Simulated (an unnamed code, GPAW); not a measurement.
## Cutoff, mesh and smearing for a 10-layer slab of Rh(110)

How do cutoff, mesh, smearing and the dipole layer change the work function of a 10-layer slab of Rh(110)?

Method: unnamed-code plane waves; slab in vacuum with a dipole correction, relaxation; PAW set soft_1, in the first sound run; inputs show where later runs differ, in GPAW 26.7.0 and the unnamed code.

## Step 1: The structure

The cell holds 10 atoms: 10 Rh. Cell: a = 3.800 Å, b = 2.687 Å, c = 28.092 Å, α = 90.0°, β = 90.0°, γ = 90.0°. Vacuum lies along c.

## Step 2: Relaxing the atoms

The atoms are relaxed first, since the surface dipole, and with it the work function, follows the positions of the outer layers. The lowest 5 atoms are held at bulk positions and keep their forces.

Input file input.yaml:

```yaml
crystal:
  lattice:
    - [3.8, 0.0, 0.0]
    - [0.0, 2.6870057685, 0.0]
    - [0.0, 0.0, 28.0915259583]
  atoms:
    - { symbol: Rh, position: [0.5, 0.5, 0.2847833903] }
    - { symbol: Rh, position: [0.0, 0.0, 0.3326093035] }
    - { symbol: Rh, position: [0.5, 0.5, 0.3804352168] }
    - { symbol: Rh, position: [0.0, 0.0, 0.4282611301] }
    - { symbol: Rh, position: [0.5, 0.5, 0.4760870434] }
    - { symbol: Rh, position: [0.0, 0.0, 0.5239129566] }
    - { symbol: Rh, position: [0.5, 0.5, 0.5717388699] }
    - { symbol: Rh, position: [0.0, 0.0, 0.6195647832] }
    - { symbol: Rh, position: [0.5, 0.5, 0.6673906965] }
    - { symbol: Rh, position: [0.0, 0.0, 0.7152166097] }
kpoints:
  mp_grid: { grid: [8, 12, 1] }
hamiltonian:
  xc: pbe
  pseudopotentials: { kind: paw, paw: { folder: soft_1 } }
scf:
  occupations: { method: fermi_dirac, width: 0.1 }
efield:
  axis: 3
  dipole_correction: true
  ramp_width: 0.05
relax:
  f_tol: 0.02
  max_steps: 60
  constraints: [{ sites: [0, 1, 2, 3, 4] }]
output:
  write_potential: true
  write_density: true
  volumetric_format: npy
```

Command:

```console
$ dft run input.yaml --threads 4 --pin off --max-ram 8192MiB --backend cpu --events-out ev --progress --plain --runs-dir out
```

Numbers of over 12 decimals in the logs are rounded to 6 here.

The program printed:

```text
Engine: dft, x86_64-unknown-linux-gnu
Pseudopotentials: kind: paw
Pseudopotential: Rh, paw, valence charge 17, recommended cutoff 420 eV (normal), soft_1/Rh.paw
Functional definition: PBE
  parameter kappa = 0.804
  parameter beta = 0.066725
  exchange = pbe_x(kappa = kappa, mu = beta*pi^2/3)
  correlation = pbe_c(beta = beta)
Crystal: 10 atoms, lattice volume = 286.832 Å³
Basis set: ecut = 420 eV, 5645 PW (Γ), exchange–correlation on 54×36×384 points (8 copies of the dense FFT grid, shifted against one another)
Bands: 102, of which v1, the nominal top of the filled ones, is band 85 counted from 1 (84 counted from 0)
Symmetry: 4 space group operations
k-points: 35 of 96
Non-local potential: Rh, projectors of the file, l = 0: 3, l = 1: 2, l = 2: 2, l = 3: 1
PAW form: soft (Blöchl's): semilocal exchange-correlation on the pseudo side does not see the compensation charge
PAW one-centre angular grid: Rh, 590 points (default); XC on 64 Gauss nodes
Initial density: superposition of atomic densities (neutral atoms: chi_scale 0, normalization atom)
Initial wavefunctions: pseudopotential atomic-orbital guess
Functional: x = pbe(κ = 0.804, μ = 0.219515), c = pbe(β = 0.066725)
SCF iter   1: F=—  HF=-64030.975234 eV  |F-HF|=—  |Δ(HF+E_count)|=         —  Δρ=7.12e-2  dr2=2.11e1  ethr=3.10e-3  p=0.000 e·Å  D=4.89e-13 V/Å  ΔV_dip=-0.00 eV  dr2_dipole=3.24e-8  V_vac-E_F(+/−)=5.78/5.78 eV  ⟨swp⟩=7.4  Hψ=14245  notcnv=0  defer=31
efield: sawtooth ramp at fractional position 0.9750 (placed from the atoms, in the widest stretch of the axis that holds none; the zero of the levels goes with the place), width 0.0500; the density the first Hamiltonian is built on has a dipole p = 0.000 e·Å; the dipole correction subtracts the counter field D = 4.89e-13 V/Å, which shifts the + side's vacuum level by -0.00 eV against the − side's; the planar-averaged density in the ramp window peaks in size at 1.5e-5 e/Å³
preconditioner: auto → LDOS  [metal: Δε(μ)=0.008 eV  Ē_g=5.717 eV  σ=0.100 eV  W_gap=0.02  n_scr=70 (ndim 8)  ℏωp=20.8 eV  f_vac=0.471  D(μ)=14.50/eV (n_scr^D=142)  β→1.0]
SCF iter   2: F=—  HF=-64033.395414 eV  |F-HF|=—  |Δ(HF+E_count)|=    2.42e0  Δρ=9.03e-2  dr2=2.30e1  ethr=3.10e-3  p=-0.001 e·Å  D=-4.03e-4 V/Å  ΔV_dip=0.01 eV  dr2_dipole=1.86e-3  V_vac-E_F(+/−)=4.72/4.71 eV  ⟨swp⟩=3.1  Hψ=9661  notcnv=0  defer=74
SCF iter   3: F=—  HF=-64026.567349 eV  |F-HF|=—  |Δ(HF+E_count)|=    6.83e0  Δρ=1.52e-2  dr2=5.53e-1  ethr=3.10e-3  p=0.000 e·Å  D=1.79e-5 V/Å  ΔV_dip=-0.00 eV  dr2_dipole=2.08e-4  V_vac-E_F(+/−)=4.98/4.99 eV  ⟨swp⟩=2.2  Hψ=7551  notcnv=0  defer=100
SCF iter   4: F=—  HF=-64026.406383 eV  |F-HF|=—  |Δ(HF+E_count)|=   1.61e-1  Δρ=2.94e-3  dr2=5.42e-2  ethr=3.26e-4  p=-0.000 e·Å  D=-6.85e-5 V/Å  ΔV_dip=0.00 eV  dr2_dipole=3.18e-7  V_vac-E_F(+/−)=4.79/4.79 eV  ⟨swp⟩=3.3  Hψ=8790  notcnv=0  defer=97
SCF iter   5: F=—  HF=-64026.398903 eV  |F-HF|=—  |Δ(HF+E_count)|=   7.48e-3  Δρ=1.03e-3  dr2=7.11e-3  ethr=3.19e-5  p=0.000 e·Å  D=4.22e-5 V/Å  ΔV_dip=-0.00 eV  dr2_dipole=6.21e-5  V_vac-E_F(+/−)=4.74/4.74 eV  ⟨swp⟩=2.0  Hψ=5206  notcnv=0  defer=97
SCF iter   6: F=—  HF=-64026.398167 eV  |F-HF|=—  |Δ(HF+E_count)|=   7.36e-4  Δρ=4.48e-4  dr2=5.37e-4  ethr=4.18e-6  p=-0.000 e·Å  D=-6.92e-6 V/Å  ΔV_dip=0.00 eV  dr2_dipole=8.67e-6  V_vac-E_F(+/−)=4.68/4.68 eV  ⟨swp⟩=3.3  Hψ=7635  notcnv=0  defer=97
SCF iter   7: F=—  HF=-64026.398076 eV  |F-HF|=—  |Δ(HF+E_count)|=   9.06e-5  Δρ=1.53e-4  dr2=1.15e-4  ethr=3.16e-7  p=0.000 e·Å  D=7.93e-6 V/Å  ΔV_dip=-0.00 eV  dr2_dipole=1.40e-6  V_vac-E_F(+/−)=4.67/4.67 eV  ⟨swp⟩=2.1  Hψ=5185  notcnv=0  defer=97
SCF iter   8: F=—  HF=-64026.398075 eV  |F-HF|=—  |Δ(HF+E_count)|=   1.19e-6  Δρ=4.30e-5  dr2=1.25e-5  ethr=6.79e-8  p=0.000 e·Å  D=9.77e-7 V/Å  ΔV_dip=-0.00 eV  dr2_dipole=1.09e-7  V_vac-E_F(+/−)=4.67/4.67 eV  ⟨swp⟩=2.1  Hψ=5227  notcnv=0  defer=97
SCF iter   9: F=-64026.398077 eV  HF=-64026.398079 eV  |F-HF|=2.31e-6  |Δ(HF+E_count)|=   4.00e-6  Δρ=2.44e-5  dr2=3.14e-6  ethr=5.88e-9  p=0.000 e·Å  D=9.90e-7 V/Å  ΔV_dip=-0.00 eV  dr2_dipole=1.17e-8  V_vac-E_F(+/−)=4.66/4.66 eV  ⟨swp⟩=12.4  Hψ=31753  notcnv=0
SCF 1 converged in 9 iterations: F = -64026.398077 eV  dr2 = 3.14e-6
  greatest PAW one-centre occupation: 1.000 electrons in one spin orbital (limit 2), on the Rh atom at site 5 (counted from 0), in its partial waves of l = 0
relax step   1: F+E_penalty+E_count = -64026.39807695 eV  Δ(F+E_penalty+E_count) = +0.000e0 eV  max|allowed force component| = 7.551e-1 eV/Å  Δτ_max = 0.0000 Å  (9 SCF iters, dr2 threshold 1.00e-5 eV, accepted)
Initial density: handed on by an earlier stage of this run
Initial wavefunctions: those handed on with the density
iter 1 solved again at ethr=8.25e-5 eV; its pass at ethr=3.10e-3 eV (dr2=1.40e-1 eV) is discarded
SCF iter   1: F=—  HF=-64026.456425 eV  |F-HF|=—  |Δ(HF+E_count)|=         —  Δρ=6.54e-3  dr2=1.29e-1  ethr=8.25e-5  p=-0.000 e·Å  D=-1.65e-6 V/Å  ΔV_dip=0.00 eV  dr2_dipole=5.39e-2  V_vac-E_F(+/−)=4.65/4.65 eV  ⟨swp⟩=1.9  Hψ=13120  notcnv=0  defer=74
efield: sawtooth ramp at fractional position 0.9750 (handed on by an earlier solve), width 0.0500; the density the first Hamiltonian is built on has a dipole p = -0.000 e·Å; the dipole correction subtracts the counter field D = -1.65e-6 V/Å, which shifts the + side's vacuum level by +0.00 eV against the − side's; the planar-averaged density in the ramp window peaks in size at 2.5e-5 e/Å³
preconditioner: auto → LDOS  [metal: Δε(μ)=0.003 eV  Ē_g=5.473 eV  σ=0.100 eV  W_gap=0.01  n_scr=70 (ndim 8)  ℏωp=20.8 eV  f_vac=0.474  D(μ)=15.54/eV (n_scr^D=154)  β→1.0]
SCF iter   2: F=—  HF=-64026.452120 eV  |F-HF|=—  |Δ(HF+E_count)|=   4.30e-3  Δρ=2.95e-3  dr2=9.76e-2  ethr=7.59e-5  p=0.003 e·Å  D=1.71e-3 V/Å  ΔV_dip=-0.05 eV  dr2_dipole=3.07e-2  V_vac-E_F(+/−)=4.62/4.67 eV  ⟨swp⟩=2.0  Hψ=6397  notcnv=0  defer=74
SCF iter   3: F=—  HF=-64026.445098 eV  |F-HF|=—  |Δ(HF+E_count)|=   7.02e-3  Δρ=8.19e-4  dr2=2.58e-3  ethr=5.74e-5  p=0.002 e·Å  D=1.49e-3 V/Å  ΔV_dip=-0.04 eV  dr2_dipole=2.12e-4  V_vac-E_F(+/−)=4.62/4.67 eV  ⟨swp⟩=2.0  Hψ=5001  notcnv=0  defer=74
SCF iter   4: F=—  HF=-64026.444810 eV  |F-HF|=—  |Δ(HF+E_count)|=   2.89e-4  Δρ=5.37e-4  dr2=2.54e-3  ethr=1.52e-6  p=0.003 e·Å  D=1.70e-3 V/Å  ΔV_dip=-0.05 eV  dr2_dipole=3.61e-4  V_vac-E_F(+/−)=4.62/4.67 eV  ⟨swp⟩=3.0  Hψ=7705  notcnv=0  defer=76
[...]
preconditioner: auto → LDOS  [metal: Δε(μ)=0.003 eV  Ē_g=5.470 eV  σ=0.100 eV  W_gap=0.01  n_scr=70 (ndim 8)  ℏωp=20.8 eV  f_vac=0.473  D(μ)=15.51/eV (n_scr^D=154)  β→1.0]
SCF iter   2: F=—  HF=-64026.451857 eV  |F-HF|=—  |Δ(HF+E_count)|=   6.13e-4  Δρ=6.57e-4  dr2=4.68e-3  ethr=3.97e-6  p=0.002 e·Å  D=1.19e-3 V/Å  ΔV_dip=-0.03 eV  dr2_dipole=1.31e-3  V_vac-E_F(+/−)=4.64/4.67 eV  ⟨swp⟩=2.0  Hψ=5939  notcnv=0  defer=79
SCF iter   3: F=—  HF=-64026.451562 eV  |F-HF|=—  |Δ(HF+E_count)|=   2.95e-4  Δρ=1.89e-4  dr2=2.28e-4  ethr=2.75e-6  p=0.002 e·Å  D=1.33e-3 V/Å  ΔV_dip=-0.04 eV  dr2_dipole=3.09e-5  V_vac-E_F(+/−)=4.63/4.67 eV  ⟨swp⟩=2.2  Hψ=4693  notcnv=0  defer=79
SCF iter   4: F=—  HF=-64026.451565 eV  |F-HF|=—  |Δ(HF+E_count)|=   3.27e-6  Δρ=1.33e-4  dr2=1.03e-4  ethr=1.34e-7  p=0.002 e·Å  D=1.23e-3 V/Å  ΔV_dip=-0.03 eV  dr2_dipole=6.58e-6  V_vac-E_F(+/−)=4.64/4.67 eV  ⟨swp⟩=3.3  Hψ=6996  notcnv=0  defer=79
SCF iter   5: F=-64026.451543 eV  HF=-64026.451547 eV  |F-HF|=3.83e-6  |Δ(HF+E_count)|=   1.79e-5  Δρ=2.59e-5  dr2=4.57e-6  ethr=4.12e-9  p=0.002 e·Å  D=1.24e-3 V/Å  ΔV_dip=-0.03 eV  dr2_dipole=1.76e-7  V_vac-E_F(+/−)=4.63/4.67 eV  ⟨swp⟩=10.9  Hψ=33537  notcnv=0
SCF 3 converged in 5 iterations: F = -64026.451543 eV  dr2 = 4.57e-6
relax step   3: F+E_penalty+E_count = -64026.45154331 eV  Δ(F+E_penalty+E_count) = -7.109e-3 eV  max|allowed force component| = 5.369e-2 eV/Å  Δτ_max = 0.0266 Å  (5 SCF iters, dr2 threshold 7.00e-6 eV, accepted)
SCF iter   1: F=—  HF=-64026.451883 eV  |F-HF|=—  |Δ(HF+E_count)|=         —  Δρ=1.73e-4  dr2=1.99e-4  ethr=4.05e-7  p=0.002 e·Å  D=1.24e-3 V/Å  ΔV_dip=-0.03 eV  dr2_dipole=1.04e-4  V_vac-E_F(+/−)=4.64/4.67 eV  ⟨swp⟩=2.3  Hψ=6183  notcnv=0  defer=79
efield: sawtooth ramp at fractional position 0.9750 (handed on by an earlier solve), width 0.0500; the density the first Hamiltonian is built on has a dipole p = 0.002 e·Å; the dipole correction subtracts the counter field D = 1.24e-3 V/Å, which shifts the + side's vacuum level by -0.03 eV against the − side's; the planar-averaged density in the ramp window peaks in size at 3.0e-5 e/Å³
preconditioner: auto → LDOS  [metal: Δε(μ)=0.002 eV  Ē_g=5.471 eV  σ=0.100 eV  W_gap=0.01  n_scr=70 (ndim 8)  ℏωp=20.8 eV  f_vac=0.473  D(μ)=15.52/eV (n_scr^D=154)  β→1.0]
SCF iter   2: F=—  HF=-64026.451882 eV  |F-HF|=—  |Δ(HF+E_count)|=   1.40e-6  Δρ=7.89e-5  dr2=2.13e-5  ethr=1.17e-7  p=0.002 e·Å  D=1.08e-3 V/Å  ΔV_dip=-0.03 eV  dr2_dipole=9.83e-7  V_vac-E_F(+/−)=4.64/4.67 eV  ⟨swp⟩=2.3  Hψ=5031  notcnv=0  defer=79
SCF iter   3: F=—  HF=-64026.451692 eV  |F-HF|=—  |Δ(HF+E_count)|=   1.90e-4  Δρ=5.73e-5  dr2=2.55e-5  ethr=1.25e-8  p=0.002 e·Å  D=1.12e-3 V/Å  ΔV_dip=-0.03 eV  dr2_dipole=4.40e-6  V_vac-E_F(+/−)=4.64/4.67 eV  ⟨swp⟩=2.9  Hψ=7284  notcnv=0  defer=79
SCF iter   4: F=—  HF=-64026.451688 eV  |F-HF|=—  |Δ(HF+E_count)|=   3.90e-6  Δρ=1.04e-5  dr2=5.59e-7  ethr=1.25e-8  p=0.002 e·Å  D=1.10e-3 V/Å  ΔV_dip=-0.03 eV  dr2_dipole=2.38e-8  V_vac-E_F(+/−)=4.64/4.67 eV  ⟨swp⟩=2.0  Hψ=5124  notcnv=0  defer=79
SCF iter   5: F=—  HF=-64026.451688 eV  |F-HF|=—  |Δ(HF+E_count)|=   6.33e-9  Δρ=5.58e-6  dr2=1.99e-7  ethr=5.88e-11  p=0.002 e·Å  D=1.09e-3 V/Å  ΔV_dip=-0.03 eV  dr2_dipole=5.16e-9  V_vac-E_F(+/−)=4.64/4.67 eV  ⟨swp⟩=11.3  Hψ=28888  notcnv=0
SCF iter   6: F=-64026.451688 eV  HF=-64026.451688 eV  |F-HF|=1.43e-8  |Δ(HF+E_count)|=   1.50e-8  Δρ=2.26e-6  dr2=3.12e-8  ethr=5.88e-11  p=0.002 e·Å  D=1.09e-3 V/Å  ΔV_dip=-0.03 eV  dr2_dipole=1.81e-9  V_vac-E_F(+/−)=4.64/4.67 eV  ⟨swp⟩=9.6  Hψ=24114  notcnv=0
SCF 4 converged in 6 iterations: F = -64026.451688 eV  dr2 = 3.12e-8
relax step   4: F+E_penalty+E_count = -64026.45168787 eV  Δ(F+E_penalty+E_count) = -1.446e-4 eV  max|allowed force component| = 9.288e-3 eV/Å  Δτ_max = 0.0029 Å  (6 SCF iters, accepted)
NSCF: frozen V_eff on 35 k-points
the band table was solved once a step of the walk had ended and its energy, with any forces and stress, was formed, with the checks that follow a solve (17244 applications of the Hamiltonian). They found nothing against the state; the energy, forces and stress were not computed again (output.eigenvalues in the input reference)
WARN: The input density's exchange-correlation potential varies sharply where the density is thin. Do not read a vacuum level from v_tot or v_xc, or from such a field of the output density. On a cell that repeats whose density bears no net charge and no dipole along the vacuum's axis use v_es (v_loc + v_h of the components); under efield.dipole_correction with no amplitude use v_es + v_field, which holds any external [...]
SCF converged after 6 iterations
Free energy (F): -64026.451688 eV
Harris-Foulkes:  -64026.451688 eV  (|F-HF|=1.43e-8)
Internal energy: -64025.929232 eV  (E = F + TS)
E sigma→0 (E₀):  -64026.190460 eV
Entropy (-TS):   -0.522456 eV (-52.246 meV/atom)
Fermi energy:    8.312982 eV
Dipole field:    D = 0.001043 V/Å  (p = 0.001654 e·Å, saw-weighted, corrected)
Work function:   Φ+ = 4.6405 eV   Φ− = 4.6699 eV
Levels:          The Fermi level and band energies are counted from a zero that moves with the ramp; work functions are not
--- Per-component energies (eV) ---
  E_band       = -3210.466970
  E_kinetic    = 5366.931868
  E_local      = -339300.527140  (includes V_loc(G=0)·N_el)
  E_nonlocal   = 2987.205935
  E_hartree    = 166576.228066
  E_xc         = -2012.899915
  E_vxc        = -2525.269843  (∫ρ·V_xc dr)
  E_paw        = -36034.641494  (= ΣΔE_a)
  E_vpaw       = -2891.289413  (= ΣTr[D̂ρ^β])
  E_aug_tail   = 0.000742  (compensation charges beyond the density's cutoff)
  E_efield     = 0.000001  (sawtooth field / dipole correction)
  E_vefield    = -0.003903  (∫n·V_field dr)
  E_ewald      = 138391.772705
  E_smearing   = -0.522456  (= −TS)
  E_closure    = -0.000000  (closes the sum)
  Σ components = -64026.451688   (vs F -64026.451688, Δ=0.00e0)
--- Forces (eV/Å), atoms counted from 1 ---
  atom   1  Rh     0.00000000     0.00000000     0.67311139
  atom   2  Rh     0.00000000     0.00000000    -0.76087669
  atom   3  Rh     0.00000000     0.00000000    -0.26007048
  atom   4  Rh     0.00000000     0.00000000     0.26880764
  atom   5  Rh     0.00000000     0.00000000     0.07761745
  atom   6  Rh     0.00000000     0.00000000     0.00029609
  atom   7  Rh     0.00000000     0.00000000     0.00493460
  atom   8  Rh     0.00000000     0.00000000    -0.00928812
  atom   9  Rh     0.00000000     0.00000000     0.00895341
  atom  10  Rh     0.00000000     0.00000000    -0.00346422
  max |Σ_I F_I| component: 2.11e-5 eV/Å
--- Band table (eV; the first three rows and the last of 35) ---
  k-point 0: bands = [... 81 lower, 7.5472, 7.6330, 7.7534, 7.8235, 7.9893, 8.1434, 8.3844, 8.4776, ... 13 higher]
  k-point 1: bands = [... 81 lower, 7.4609, 7.6029, 7.6456, 7.9741, 7.9803, 8.1457, 8.4091, 8.4257, ... 13 higher]
  k-point 2: bands = [... 81 lower, 7.6188, 7.6407, 7.7336, 7.9222, 7.9750, 8.0726, 8.2197, 8.2629, ... 13 higher]
  k-point 34: bands = [... 81 lower, 8.7694, 8.8164, 8.8390, 8.9152, 8.9231, 8.9371, 8.9404, 9.1386, ... 13 higher]
--- Relaxed structure (4 steps of the walk, 4 accepted, 0 SCFs on fresh bases) ---
  F+E_penalty+E_count = -64026.45168787 eV   max|allowed force component| = 9.288e-3 eV/Å
  atoms:
    - { symbol: Rh, position: [0.5, 0.5, 0.2847833903] }
    - { symbol: Rh, position: [0.0, 0.0, 0.3326093035] }
    - { symbol: Rh, position: [0.5, 0.5, 0.380435] }
    - { symbol: Rh, position: [0.0, 0.0, 0.4282611301] }
    - { symbol: Rh, position: [0.5, 0.5, 0.476087] }
    - { symbol: Rh, position: [0.0, 0.0, 0.525220] }
    - { symbol: Rh, position: [0.5, 0.5, 0.572737] }
    - { symbol: Rh, position: [0.0, 0.0, 0.621450] }
    - { symbol: Rh, position: [0.5, 0.5, 0.671358] }
    - { symbol: Rh, position: [0.0, 0.0, 0.714898] }
```

Run time: 2.2 min. Hardware: 4 threads of AMD EPYC 7R43, shared host; peak memory 1.3 GiB; 8.4 min of CPU time.

Relaxation path:

| step | energy less that of the first step (eV) | largest force component (eV/Å) |
| --- | --- | --- |
| 1 | 0.0000 | 0.7551 |
| 2 | -0.0464 | 0.3348 |
| 3 | -0.0535 | 0.0537 |
| 4 | -0.0536 | 0.0093 |

Forces are held to the 4 operations that the run works with; a distortion that breaks them can't arise in this run.

The atoms that moved most (Å):

| atom | dx | dy | dz | length |
| --- | --- | --- | --- | --- |
| Rh9 | 0.000 | 0.000 | 0.111 | 0.111 |
| Rh8 | 0.000 | 0.000 | 0.053 | 0.053 |
| Rh6 | 0.000 | 0.000 | 0.037 | 0.037 |
| Rh7 | 0.000 | 0.000 | 0.028 | 0.028 |
| Rh10 | 0.000 | 0.000 | -0.009 | 0.009 |

Final coordinates:

```cif
data_structure
_symmetry_space_group_name_H-M 'P 1'
_symmetry_Int_Tables_number 1
_cell_length_a 3.8000
_cell_length_b 2.6870
_cell_length_c 28.0915
_cell_angle_alpha 90.000
_cell_angle_beta 90.000
_cell_angle_gamma 90.000
_cell_volume 286.83
loop_
_atom_site_label
_atom_site_type_symbol
_atom_site_fract_x
_atom_site_fract_y
_atom_site_fract_z
_atom_site_occupancy
Rh1 Rh 0.50000 0.50000 0.28478 1
Rh2 Rh 0.00000 0.00000 0.33261 1
Rh3 Rh 0.50000 0.50000 0.38044 1
Rh4 Rh 0.00000 0.00000 0.42826 1
Rh5 Rh 0.50000 0.50000 0.47609 1
Rh6 Rh 0.00000 0.00000 0.52522 1
Rh7 Rh 0.50000 0.50000 0.57274 1
Rh8 Rh 0.00000 0.00000 0.62145 1
Rh9 Rh 0.50000 0.50000 0.67136 1
Rh10 Rh 0.00000 0.00000 0.71490 1
```

This step gave:

```yaml
free_energy: -64026.4517 eV
smearing_term_ts: 0.5225 eV
symmetry_operations: 4
upper_work_function: 4.641 eV
lower_work_function: 4.670 eV
dipole_along_the_normal: 0.001654 e·Å
dipole_field: 0.001043 V/Å
vacuum_level_above: 12.95 eV
vacuum_level_below: 12.98 eV
```

The electrostatic potential energy of an electron (with the applied field's), less the Fermi level, planar mean oscillates, so the rows of the table below give means over windows of 1.32 Å about each position, cut where the curve ends. Its maxima inside the range that stand out by 2 % of the span (Å: eV): 8.6: -10.4, 9.9: -10.9, 11.4: -11.0, 12.7: -10.9, 14.0: -10.1, 15.4: -11.1, 16.8: -10.4, 18.1: -9.64, 19.6: -13.1. Its minima: 8.0: -13.6, 9.4: -14.4, 10.7: -14.5, 12.0: -14.4, 13.3: -14.3, 14.8: -14.4, 16.1: -14.4, 17.4: -14.2, 18.9: -14.6, 20.0: -14.1.

Electrostatic potential energy of an electron (with the applied field's), less the Fermi level, planar mean against z; means over each step:

z (Å), electrostatic potential energy of an electron (with the applied field's), less the Fermi level, planar mean (eV) and a bar from the least value:
```
     0.66        4.7 ##############################
     1.98        4.7 ##############################
     3.30        4.7 ##############################
     4.62        4.7 ##############################
     5.94        4.4 ##############################
     7.26       -3.2 #################
     8.58      -12.1 ##
     9.90      -12.6 ##
    11.22      -12.6 ##
    12.54      -12.6 ##
    13.86      -12.2 ##
    15.18      -12.6 ##
    16.50      -12.3 ##
    17.82      -11.9 ###
    19.14      -13.5 
    20.46       -7.9 #########
    21.78        3.9 #############################
    23.10        4.6 ##############################
    24.42        4.6 ##############################
    25.74        4.6 ##############################
    27.06        4.6 ##############################
```

The valence density, planar mean oscillates, so the rows of the table below give means over windows of 1.32 Å about each position, cut where the curve ends. Its maxima inside the range that stand out by 2 % of the span (Å: e/Å³): 8.0: 1.58, 9.4: 1.63, 10.7: 1.63, 12.0: 1.63, 13.3: 1.62, 14.8: 1.63, 16.1: 1.63, 17.4: 1.61, 18.9: 1.65, 20.0: 1.60. Its minima: 8.6: 0.837, 9.9: 0.844, 11.4: 0.836, 12.7: 0.826, 14.0: 0.768, 15.4: 0.854, 16.8: 0.796, 18.1: 0.738, 19.5: 1.04.

Table of valence density, planar mean by z; means over each step:

| z (Å) | valence density, planar mean (e/Å³) |
| --- | --- |
| 3.30 | 1.3e-5 |
| 4.62 | 3.4e-4 |
| 5.94 | 0.0101 |
| 7.26 | 0.536 |
| 8.58 | 1.22 |
| 9.90 | 1.23 |
| 11.22 | 1.23 |
| 12.54 | 1.23 |
| 13.86 | 1.20 |
| 15.18 | 1.24 |
| 16.50 | 1.21 |
| 17.82 | 1.19 |
| 19.14 | 1.33 |
| 20.46 | 0.939 |
| 21.78 | 0.0281 |
| 23.10 | 8.4e-4 |
| 24.42 | 3.0e-5 |

The relaxation lowered the energy of the cell by 0.0536 eV.

(Part 1 of 3 ends here.)

[Logs are printed without paths, hosts, clocks, repeated set-up lines and the standing remarks that a program may print on its own settings, such as how far it seeks lower states.]

[Hosts, paths, dates, database ids (printed as entryN), source tags and the programs' standing remarks are cut or masked in the printed files.]
